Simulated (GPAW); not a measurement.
# CO in line between two Pb chains: current against bias, fitted and tested on a withheld row

System: CO in line between two Pb chains, 12 Pb, 1 C and 1 O in the cell. Cell as run: a = 9.000, b = 9.000, c = 37.090 Å, angles 90.0, 90.0, 90.0°, 14 atoms. From the study “CO in line between two Pb chains: relaxation, then transmission at several levels”.

Method: GPAW LCAO, PAW setups; relaxation of the junction within the symmetry of its start, lead ends held; GPAW LCAO, PAW setups; Landauer transmission from Green's functions with principal layers (ASE), zero bias (GPAW 26.7.0). Settings shared by all rows: DZP basis, PBE, grid spacing 0.18 Å, smearing width 0.1 eV, energies (-2, 2, 0.025) eV, broadening 0.0001 eV, 1×1×2 SCF mesh, 13 k-points along the leads, period 8.7 Å, temperature 300 K. The leads kept an estimated spacing and the cell its length, so the junction may be under some tension or compression. The geometry comes from the orbital basis, which tends to overbind, and kept the symmetry of the start, so a structure of lower symmetry may lie lower. Spin-orbit coupling is left out, which matters for the heavy atoms here. The currents use the zero-bias T(E) throughout, which holds only while the bias is small against the distance to the nearest feature.

Current through one cell, from the zero-bias transmission. not self-consistent under bias; the bias window is split evenly.

Computed values, one withheld:

| bias (V) | current (μA) |
| --- | --- |
| 0.1 | 8.6 |
| 0.2 | 17.1 |
| 0.5 | 41.0 |
| 1 | 77.6 |
| 1.5 | ? |
| 2 | 121.4 |

**Question.** Choose a law, fit it, and give the withheld current (bias = 1.5 V).

**Law.** With a transmission fixed at zero bias and a window split evenly, the current is odd in the bias: the first term is the conductance and the next ones follow the change of the transmission across the window. In symbols, I = c1 V + c3 V³ + c5 V⁵, with current in μA.

**Fit.** Least squares on 5 rows gives c1 = 84.149, c3 = -6.821 and c5 = 0.23971.

| bias (V) | computed | fit | computed − fit |
| --- | --- | --- | --- |
| 0.1 | 8.6 | 8.41 | 0.19 |
| 0.2 | 17.1 | 16.78 | 0.32 |
| 0.5 | 41.0 | 41.23 | -0.23 |
| 1 | 77.6 | 77.57 | 0.03 |
| 2 | 121.4 | 121.40 | 0.00 |

In this fit the linear term is a conductance of 1.09 G₀ (G₀ = 77.48 μS).

**Prediction.** At bias = 1.5 V the law predicts 105.02 μA. The computed value is 104.5 μA, 0.52 below the prediction (0.5 % of it). The row lies between fitted rows, so this is an interpolation. The miss is 2.6 times the rms residual of the fit, 0.20.

Measured cost: 92 s on 1 thread of Arm Neoverse V2, shared host (GPAW, transmission, PBE, LCAO, Pb12CO, 14 atoms, k-mesh 1×1×2, basis dzp, transverse mesh 1×1).

[Hosts, paths, dates, database ids (printed as entryN), source tags and the programs' standing remarks are cut or masked in the printed files.]
